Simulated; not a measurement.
# NbC/SiC/TiC: conductance against the thickness of the layer, part 3 of 6

Aim: the conductance of NbC/SiC/TiC junctions as the barrier thickens. The lower electrode is NbC rock salt(111), the upper one TiC rock salt(111); the barrier is SiC zinc blende(111) (whole bilayers). In the first transport cell, after relaxation, the nearest pair of electrode and barrier is C–C at 3.04 Å, at a slant, too long for a bond, at the lower face and C–Si at 1.87 Å, along the normal, at the upper one. A gap without bonds adds to the barrier. All share a net of side 3.182 Å, which strains the lower electrode by +0.0 %, the upper one by +3.9 % and the barrier by +2.7 %, against typed lattice constants near PBE's. The first steps treat the bulk electrodes alone.

PBE DFT, plane waves, PAW files (the session's first sound run).

So far. Step 4 (Relaxation): The largest force component on a free atom ends at 0.012 eV/Å. At one or more of this run's solves the program warned of density in the dipole ramp over its bound, where dipole, forces and levels can be off.

### 5. The open system: T(E)

This step: PBE DFT, plane waves, PAW files; ballistic transmission by layer matching between semi-infinite leads.

System of this step: NbC/SiC/TiC. The cell holds 36 atoms: 19 C, 7 Nb, 3 Si and 7 Ti. Its edges and angles: a = 3.182 Å, b = 3.182 Å, c = 58.324 Å, α = 90.0°, β = 90.0°, γ = 120.0°. Regions: left electrode, 15 atoms (8 C and 7 Nb); barrier, 6 atoms (3 C and 3 Si); right electrode, 15 atoms (8 C and 7 Ti). Vacuum lies along c.

The relaxed core is set between ideal electrode layers (this cell holds 6 atomic planes between the electrodes; where that differs from the relaxed slab, whole periods were copied in or cut out without a new relaxation), which the solver continues as semi-infinite leads. A wide energy window on a coarse mesh (12×12) shows where the Fermi level lies against the barrier's bands; the projected density of states shows how far the metals' states reach in.

File input.yaml:

```yaml
crystal:
  lattice:
    - [3.182, 0.0, 0.0]
    - [-1.591, 2.7556928348, 0.0]
    - [0.0, 0.0, 58.3238006776]
  atoms:
    - { symbol: C, position: [0.66666667, 0.33333333, 0.1200196132] }
    - { symbol: Nb, position: [0.0, 0.0, 0.1421647025] }
    - { symbol: C, position: [0.33333333, 0.66666667, 0.1643097917] }
    - { symbol: Nb, position: [0.66666667, 0.33333333, 0.186454881] }
    - { symbol: C, position: [0.0, 0.0, 0.2085999702] }
    - { symbol: Nb, position: [0.33333333, 0.66666667, 0.2307450595] }
    - { symbol: C, position: [0.66666667, 0.33333333, 0.2528901487] }
    - { symbol: Nb, position: [0.0, 0.0, 0.275035238] }
    - { symbol: C, position: [0.33333333, 0.66666667, 0.2971803273] }
    - { symbol: Nb, position: [0.66666667, 0.33333333, 0.3193254165] }
    - { symbol: C, position: [0.0, 0.0, 0.3414705058] }
    - { symbol: Nb, position: [0.33333333, 0.66666667, 0.363615595] }
    - { symbol: C, position: [0.66666667, 0.33333333, 0.3857606843] }
    - { symbol: Nb, position: [0.0, 0.0, 0.4079057735] }
    - { symbol: C, position: [0.33333333, 0.66666667, 0.4250151041] }
    - { symbol: C, position: [0.66666667, 0.33333333, 0.4665544814] }
    - { symbol: Si, position: [0.0, 0.0, 0.4724207061] }
    - { symbol: C, position: [0.0, 0.0, 0.5062918541] }
    - { symbol: Si, position: [0.33333333, 0.66666667, 0.5165744857] }
    - { symbol: C, position: [0.33333333, 0.66666667, 0.5491097483] }
    - { symbol: Si, position: [0.66666667, 0.33333333, 0.5599002827] }
    - { symbol: C, position: [0.66666667, 0.33333333, 0.5919565067] }
    - { symbol: Ti, position: [0.0, 0.0, 0.6074299585] }
    - { symbol: C, position: [0.33333333, 0.66666667, 0.6283953761] }
    - { symbol: Ti, position: [0.66666667, 0.33333333, 0.6493607936] }
    - { symbol: C, position: [0.0, 0.0, 0.6703262112] }
    - { symbol: Ti, position: [0.33333333, 0.66666667, 0.6912916288] }
    - { symbol: C, position: [0.66666667, 0.33333333, 0.7122570463] }
    - { symbol: Ti, position: [0.0, 0.0, 0.7332224639] }
    - { symbol: C, position: [0.33333333, 0.66666667, 0.7541878814] }
    - { symbol: Ti, position: [0.66666667, 0.33333333, 0.775153299] }
    - { symbol: C, position: [0.0, 0.0, 0.7961187165] }
    - { symbol: Ti, position: [0.33333333, 0.66666667, 0.8170841341] }
    - { symbol: C, position: [0.66666667, 0.33333333, 0.8380495516] }
    - { symbol: Ti, position: [0.0, 0.0, 0.8590149692] }
    - { symbol: C, position: [0.33333333, 0.66666667, 0.8799803868] }
kpoints:
  mp_grid: { grid: [12, 12, 1] }
scf:
  occupations: { method: fermi_dirac, width: 0.1 }
  max_iter: 150
hamiltonian:
  xc: pbe
output:
  transmission:
    kmesh: [12, 12]
    e_range: [-2, 3]
    de: 0.1
    leads: [[6, 8], [28, 30]]
  dos: { projected: true, e_range: [-6, 5], de: 0.05 }
  write_potential: true
  write_density: true
  volumetric_format: npy
  elf: true
```

On the command line:

```sh
$ dft run input.yaml --threads 4 --pin off --max-ram 12288MiB --backend cpu --events-out ev --progress --plain --runs-dir out
```

Numbers of over 12 decimals in the logs are rounded to 6 here.

What it wrote:

```text
[...]
Crystal: 36 atoms, lattice volume = 511.419 Å³
Basis set: ecut = 420 eV, 10059 PW (Γ)
Bands: 168, of which v1, the nominal top of the filled ones, is band 132 counted from 1 (131 counted from 0)
Symmetry: 6 space group operations
[...]
k-points: 19 of 144 (time reversal used)
[...]
SCF iter   1: F=—  HF=-56045.126222 eV  |F-HF|=—  |Δ(HF+E_count)|=         —  Δρ=1.68e-2  dr2=2.16e2  ethr=1.77e-3  ⟨swp⟩=7.1  Hψ=14982  notcnv=0  defer=3
[...]
SCF iter  12: F=-56044.343214 eV  HF=-56044.343214 eV  |F-HF|=9.31e-9  |Δ(HF+E_count)|=   2.42e-9  Δρ=8.10e-7  dr2=1.13e-8  ethr=3.80e-11  ⟨swp⟩=2.1  Hψ=5752  notcnv=0
SCF 1 converged in 12 iterations: F = -56044.343214 eV  dr2 = 1.13e-8
[...]
transmission: 100 of 988 steps passed
transmission: 200 of 988 steps passed
[...]
transmission: 988 of 988 steps passed
WARN: The output density's exchange-correlation potential varies sharply where the density is thin. Do not read a vacuum level from v_tot or v_xc, or from such a field of the output density. On a cell that repeats whose density bears no net charge and no dipole along the vacuum's axis use v_es (v_loc + v_h of the components); under efield.dipole_correction with no amplitude use v_es + v_field, which holds any externa [...]
SCF converged after 12 iterations
Free energy (F): -56044.343214 eV
[...]
Internal energy: -56043.863831 eV  (E = F + TS)
E sigma→0 (E₀):  -56044.103522 eV
Entropy (-TS):   -0.479383 eV (-13.316 meV/atom)
Fermi energy:    9.516630 eV
[...]
--- Band table (eV; the first three rows and the last of 19) ---
  k-point 0: bands = [... 128 lower, 9.5585, 9.6605, 9.8327, 9.8327, 9.9065, 9.9065, 9.9770, 10.0560, ... 32 higher]
  k-point 1: bands = [... 128 lower, 9.5987, 9.7166, 9.7533, 9.7934, 9.8761, 9.8788, 10.0080, 10.0663, ... 32 higher]
  k-point 2: bands = [... 128 lower, 9.1355, 9.4380, 9.5153, 9.5291, 9.6515, 9.7179, 9.8502, 9.9677, ... 32 higher]
  k-point 18: bands = [... 128 lower, 9.0367, 9.0668, 9.3601, 9.3639, 10.3576, 10.3657, 10.3668, 10.7704, ... 32 higher]
--- Transmission ---
  basis      : 85 plane waves across, 52 finite elements along
  points     : 19, standing for a mesh of 12 x 12
  energies   : 51 from -2.000000 to 3.000000 eV about the Fermi level, 0.100000 eV apart; the leads are filled to 0.000000 eV, and channels, transmission and decay are at 0.000000 eV
  crystal 0  : Nb1C1, at the sites [6, 8], period 2.5832 Å, over 18.08 Å; its Hamiltonian steps by up to 65.8 meV: too much for a lead, lay more layers or, if its atoms are ordered, name the step of that order
    offset         : up to 0.0000 Å between an atom of the period and one for which it stands
    channels       : 1.333333e0 a spin
    conductance    : none, the energies end too early or step too widely for 300 K: set another output.transmission.e_range or a lower de, or, where they end at an eighth of basis.ecutwfc, a higher one
    slowest decay  : 0.3220 /Å at (0.3333, 0.3333)
  crystal 1  : Ti1C1, at the sites [28, 30], period 2.4456 Å, over 17.12 Å; its Hamiltonian steps by up to 32.9 meV: too much for a lead, lay more layers or, if its atoms are ordered, name the step of that order
[...]
channels       : 4.791667e-1 a spin
[...]
slowest decay  : 0.0798 /Å at (0.4167, 0.0000)
  junction   : crystal 0 to crystal 1, 15.93 to 42.68 Å
    transmission   : 4.541971e-2 a spin
[...]
```

Wall time 2.4 min (4 threads of Arm Neoverse V2, shared host); peak memory 3 GiB; 9.4 min of CPU time.

Numbers from this step:

```yaml
free_energy: -56044.3432 eV
fermi_energy: 9.517 eV
level_to_which_the_leads_are_filled: 0 eV from the Fermi level
transmission_at_the_fermi_level_a_spin_zone_mean: 0.04542
channels_of_the_lower_lead: 1.333
channels_of_the_upper_lead: 0.4792
potential_step_in_the_lower_lead: 65.8 meV
potential_step_in_the_upper_lead: 32.9 meV
```

One spin. The transmission, zone mean by energy, zero at the Fermi level:

energy (eV), transmission, zone mean and a bar:
```
    -2.00      0.121 ##################
    -1.80      0.104 ###############
    -1.70      0.132 ###################
    -1.50      0.203 ##############################
    -1.30      0.158 #######################
    -1.20      0.185 ###########################
    -1.10      0.143 #####################
    -1.00      0.097 ##############
    -0.80      0.021 ###
    -0.60      0.010 #
    -0.40      0.008 #
    -0.30      0.004 
    -0.10      0.022 ###
     0.00      0.045 ######
     0.10      0.072 ##########
     0.20      0.115 #################
     0.40      0.134 ####################
     0.60      0.033 ####
     0.80      0.016 ##
     0.90      0.013 #
     1.10      0.007 #
     1.30      0.005 
     1.40      0.004 
     1.60      0.004 
     1.80      0.003 
     2.00      0.003 
     2.10      0.003 
     2.30      0.025 ###
     2.50      0.049 #######
     2.60      0.072 ##########
     2.70      0.033 ####
     2.80      0.051 #######
     3.00      0.019 ##
```

One spin. The open channels, zone mean by energy, zero at the Fermi level:

```csv
energy (eV),lower lead,upper lead
-2.00,0.417,2.15
-1.80,0.292,1.77
-1.50,0.5,1.54
-1.30,0.569,1.38
-1.00,0.938,1.08
-0.80,0.965,0.833
-0.60,1.09,0.708
-0.30,1.17,0.354
-0.10,1.25,0.312
0.00,1.33,0.479
0.10,1.42,0.479
0.40,1.39,0.625
0.60,1.39,0.861
0.90,1.81,1.01
1.10,1.76,1.09
1.30,1.89,1.26
1.60,1.81,1.42
1.80,2.26,1.34
2.00,2.41,1.76
2.30,1.98,1.89
2.50,1.65,1.89
2.80,1.23,1.83
3.00,1.35,1.35
```

Transmission over k1 and k2. At 0.0000 eV from the Fermi level.

Ten even steps from '0' (0.000) to '9' (0.440):
```
100000010000
009101900000
001300310000
000000000000
101004400101
009304940390
110100440010
000000000000
000001300310
000000910190
100001000000
010001010001
```
Columns: k1 (b1) from -0.5 to 0.417; rows upwards: k2 (b2) from -0.5 to 0.417.

Open channels of the lower lead over k1 and k2. At 0.0000 eV from the Fermi level.

Values, 12 rows by 12 columns:
```
1.00 1.00 1.00 2.00 2.00 1.00 1.00 1.00 1.00 1.00 1.00 1.00
1.00 1.00 1.00 2.00 1.00 2.00 1.00 1.00 1.00 1.00 0.00 1.00
2.00 2.00 2.00 1.00 1.00 1.00 1.00 2.00 2.00 2.00 1.00 1.00
1.00 2.00 1.00 1.00 2.00 2.00 2.00 1.00 1.00 2.00 1.00 1.00
1.00 1.00 2.00 1.00 2.00 2.00 2.00 2.00 1.00 2.00 1.00 1.00
1.00 1.00 1.00 1.00 2.00 2.00 3.00 2.00 2.00 1.00 1.00 1.00
1.00 1.00 1.00 2.00 1.00 2.00 2.00 2.00 2.00 1.00 2.00 1.00
1.00 1.00 1.00 2.00 1.00 1.00 2.00 2.00 2.00 1.00 1.00 2.00
2.00 1.00 1.00 2.00 2.00 2.00 1.00 1.00 1.00 1.00 2.00 2.00
1.00 1.00 0.00 1.00 1.00 1.00 1.00 2.00 1.00 2.00 1.00 1.00
1.00 1.00 1.00 1.00 1.00 1.00 1.00 1.00 2.00 2.00 1.00 1.00
1.00 1.00 1.00 2.00 1.00 1.00 1.00 1.00 1.00 2.00 1.00 1.00
```
Columns: k1 (b1) from -0.5 to 0.417; rows upwards: k2 (b2) from -0.5 to 0.417.

Open channels of the upper lead over k1 and k2. At 0.0000 eV from the Fermi level.

Ten even steps from '_' (0.00) to '@' (3.00):
```
--__--____--__--________
__------__------________
____----____----________
________--__--__________
------____****____------
____------**@@**------__
--------____****____----
____________--__--______
__________----____----__
__________------__------
--________--__--____--__
__--______--__--______--
```
Columns: k1 (b1) from -0.5 to 0.417; rows upwards: k2 (b2) from -0.5 to 0.417.

Projected DOS an atom over height of the atomic layer and energy from the Fermi level. Layers: C Nb C Nb C Nb C Nb C Nb C Nb C Nb C SiC C Si C Si C Ti C Ti C Ti C Ti C Ti C Ti C Ti C; projections on atoms miss part of the total, and the computed bands can run out at the top of the range; a column is the mean of 3 neighbouring layers, the last of those left over.

Values in states/eV, 22 rows by 12 columns, each cell a mean:
```
0.66 1.20 0.70 1.14 0.44 0.05 0.09 0.69 0.59 0.98 0.51 0.52
0.42 0.73 0.64 0.83 0.27 0.02 0.07 0.50 0.36 0.60 0.42 0.38
0.29 0.62 0.36 0.64 0.22 0.02 0.06 0.36 0.34 0.54 0.38 0.32
0.37 0.68 0.47 0.63 0.24 0.04 0.07 0.24 0.31 0.49 0.28 0.36
0.36 0.51 0.33 0.49 0.30 0.28 0.11 0.17 0.16 0.22 0.23 0.43
0.49 0.44 0.34 0.37 0.27 0.24 0.22 0.29 0.21 0.21 0.35 1.52
0.72 0.35 0.27 0.37 0.62 0.28 0.52 0.46 0.19 0.13 0.14 0.68
0.68 0.41 0.34 0.39 0.85 0.09 0.35 0.32 0.23 0.23 0.20 1.25
0.53 0.23 0.21 0.30 0.88 0.23 0.39 0.38 0.34 0.36 0.30 0.66
0.75 0.27 0.22 0.28 0.46 0.30 0.53 0.59 0.51 0.46 0.48 0.68
0.29 0.12 0.12 0.12 0.17 0.41 0.71 0.85 0.84 0.77 0.62 0.80
0.31 0.18 0.21 0.16 0.20 0.53 0.62 1.04 1.14 1.17 0.98 0.70
0.61 0.24 0.24 0.22 0.31 0.52 0.55 0.89 1.14 1.03 1.32 0.77
0.49 0.27 0.25 0.32 0.49 0.51 0.62 0.91 1.09 1.13 1.19 0.52
0.39 0.38 0.36 0.37 0.56 0.50 0.44 0.48 0.52 0.43 0.63 0.24
0.85 0.65 0.52 0.66 0.96 0.52 0.44 0.50 0.73 0.51 0.77 0.20
0.95 1.18 1.14 1.32 1.14 0.46 0.42 0.46 0.65 0.58 0.65 0.20
0.60 1.88 1.97 1.87 0.63 0.33 0.23 0.22 0.40 0.39 0.41 0.10
0.53 1.09 1.09 0.97 0.54 0.61 0.48 0.25 0.24 0.29 0.28 0.07
0.21 0.40 0.35 0.41 0.25 0.27 0.28 0.16 0.16 0.16 0.14 0.03
0.29 0.49 0.46 0.48 0.30 0.16 0.17 0.03 0.05 0.06 0.03 0.01
0.20 0.51 0.50 0.51 0.19 0.12 0.14 0.01 0.00 0.00 0.00 0.00
```
Columns: height of the atomic layer (Å) from 8.29 to 50.7 (not evenly spaced); rows upwards: energy from the Fermi level (eV) from -6 to 2.15.

Electrostatic potential energy in the ca plane at fractional y = 0.000, with atoms of Nb and C and Si and Ti within 0.2 Å of it. With pseudopotentials it is smooth inside the atoms' cores, unlike the true potential.

Values in eV, 5 rows by 16 columns, each cell a mean:
```
 16  16  16  16  16  16  15 -10 -49  -2   9   0 -24   8   9 -25
 16  16  16  16  16  16  14   7  -3   7   3   3   6   0   6   3
 16  16  16  16  16  16  13  10   8   8  -2  -2   7  -7   4   8
 16  16  16  16  16  16  14   4 -16   6   5   4   3   3   8  -4
 16  16  16  16  16  16  14 -15 -56  -5  10  -4 -36   9   9 -32
```
Columns run along c (16.0 Å, from fractional 0.00 to 0.27 of the cell; values clipped at the 3rd and 97th percentile), rows up along a (3.2 Å). Atoms in or near the plane, at fractional coordinates: Nb at (0.14, 0.00), C at (0.21, 0.00).

ELF in the ca plane at fractional y = 0.000, with atoms of Nb and C and Si and Ti within 0.2 Å of it. It is the smooth field of the valence electrons, not physical close to the nuclei.

Values, 5 rows by 16 columns, each cell a mean:
```
0.00 0.00 0.00 0.00 0.00 0.03 0.19 0.37 0.66 0.28 0.21 0.60 0.61 0.37 0.21 0.49
0.00 0.00 0.00 0.00 0.00 0.08 0.52 0.45 0.28 0.46 0.24 0.28 0.48 0.20 0.40 0.34
0.00 0.00 0.00 0.00 0.00 0.11 0.63 0.64 0.27 0.63 0.30 0.22 0.23 0.27 0.45 0.48
0.00 0.00 0.00 0.00 0.00 0.06 0.42 0.37 0.43 0.36 0.22 0.37 0.62 0.21 0.34 0.34
0.00 0.00 0.00 0.00 0.00 0.02 0.14 0.41 0.57 0.29 0.21 0.64 0.47 0.44 0.17 0.52
```
Columns run along c (16.0 Å, from fractional 0.00 to 0.27 of the cell), rows up along a (3.2 Å). Atoms in or near the plane, at fractional coordinates: Nb at (0.14, 0.00), C at (0.21, 0.00).

Valence density in the ca plane at fractional y = 0.000, with atoms of Nb and C and Si and Ti within 0.2 Å of it. It is the smooth field of the valence electrons, not physical close to the nuclei.

Ten steps, logarithmic in the rise over the least value, from '0' (0.0 e/Å³) to '9' (7.2 e/Å³), each cell a mean:
```
66653221237998631001222234566642000110001269
45543222235776431001344333455532112221111246
33333433333344332101344322234332223443222333
32234544443333432101344321123322234543223343
33334444443333432101344321123322234443222333
44433333334555432101344332344432122332112234
56653222236888531001233334566542001111001258
66654211247999731001220145666642000000000279
```
Columns run along c (16.0 Å, from fractional 0.33 to 0.61 of the cell), rows up along a (3.2 Å). Atoms in or near the plane, at fractional coordinates: C at (0.34, 0.00), Nb at (0.41, 0.00), Si at (0.47, 0.00), C at (0.51, 0.00).

At the Fermi level the transmission is 0.045, as a zone mean for one spin on this coarse mesh. At the Fermi level the layers of this cell's barrier hold from 0.024 to 0.39 states an eV and atom. In the worse lead the potential repeats within 66 meV, which the program flags as too much for a lead, so G carries that doubt.

(Part 3 of 6 ends here.)

[Logs are printed without paths, hosts, clocks, repeated set-up lines and the standing remarks that a program may print on its own settings, such as how far it seeks lower states.]

[Hosts, paths, dates, database ids (printed as entryN), source tags and the programs' standing remarks are cut or masked in the printed files.]
